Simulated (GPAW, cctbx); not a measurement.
# What do these deviations say about the bonding?

SiRu, Pm-3m (no. 221), a = 2.9420 Å, b = 2.9420 Å, c = 2.9420 Å, α = 90.00°, β = 90.00°, γ = 90.00°.

| atom | mult. | x | y | z |
| --- | --- | --- | --- | --- |
| Ru1 | 1 | 1/2 | 1/2 | 1/2 |
| Si1 | 1 | 0 | 0 | 0 |

The structure was built from the caesium chloride structure type, with a starting volume within about 10 % of a database entry's, and then relaxed; it need not be the stable form.

Absolute values of the static structure factors of the conventional cell from DFT (PBE, GPAW) against free spherical atoms, in electrons:

| hkl | d (Å) | free atoms | crystal |
| --- | --- | --- | --- |
| 010 | 2.942 | 26.43 | 26.36 |
| 011 | 2.080 | 41.84 | 41.59 |
| 111 | 1.699 | 21.85 | 21.81 |
| 020 | 1.471 | 35.90 | 35.73 |
| 021 | 1.316 | 19.14 | 19.14 |
| 121 | 1.201 | 32.25 | 32.33 |
| 022 | 1.040 | 29.66 | 29.75 |
| 030 | 0.981 | 16.34 | 16.25 |
| 122 | 0.981 | 16.34 | 16.39 |
| 031 | 0.930 | 27.66 | 27.63 |

**Question.** Which way does charge move, and which reflections show it best?

Project each element's phase sum on the total phase. |F| rises if density moves to atoms that scatter in phase and falls if it moves to atoms that scatter against it; the rule is for low angles, since changes of shape take over beyond. Where all elements are in phase the terms compete, and the compactness of the donor's and the acceptor's density matters too.

| hkl | Ru in phase | Si in phase | change (e) | (%) |
| --- | --- | --- | --- | --- |
| 010 | +1.0 | -1.0 | -0.07 | -0.3 |
| 011 | +1.0 | +1.0 | -0.24 | -0.6 |
| 111 | +1.0 | -1.0 | -0.04 | -0.2 |
| 020 | +1.0 | +1.0 | -0.17 | -0.5 |
| 021 | +1.0 | -1.0 | 0.00 | 0.0 |
| 121 | +1.0 | +1.0 | +0.08 | +0.2 |
| 022 | +1.0 | +1.0 | +0.09 | +0.3 |
| 030 | +1.0 | -1.0 | -0.10 | -0.6 |

Low-angle reflections that set elements apart and change by more than 0.05 e: 010. The sign fits a gain of density on Si and a loss on Ru. The best witness is 010, -0.3 %, where Si enters with -1.0. The real-space density agrees: Voronoi charges Ru +0.04, Si -0.04 e. The shortest bond, Ru–Si, has Δρ = +0.06 e/Å³ at its midpoint.

Measured cost of the runs behind these results (SiRu), on shared hosts:

| program | run | level | atoms | k-mesh | cutoff | hardware | wall time |
| --- | --- | --- | --- | --- | --- | --- | --- |
| GPAW | relaxation | PBE | 2 | 6×6×6 | 570 eV | 4 MPI ranks of Arm Neoverse V1 | 10 s |
| GPAW | SCF and density | PBE | 2 | 8×8×8 | 450 eV | 4 MPI ranks of Arm Neoverse V1 | 6 s |
| cctbx | structure factors | – | – | – | – | 1 thread of Arm Neoverse V1 | 0.36 s |

Each time is that of one step. Some steps read the files of earlier runs, which need not all be listed here.
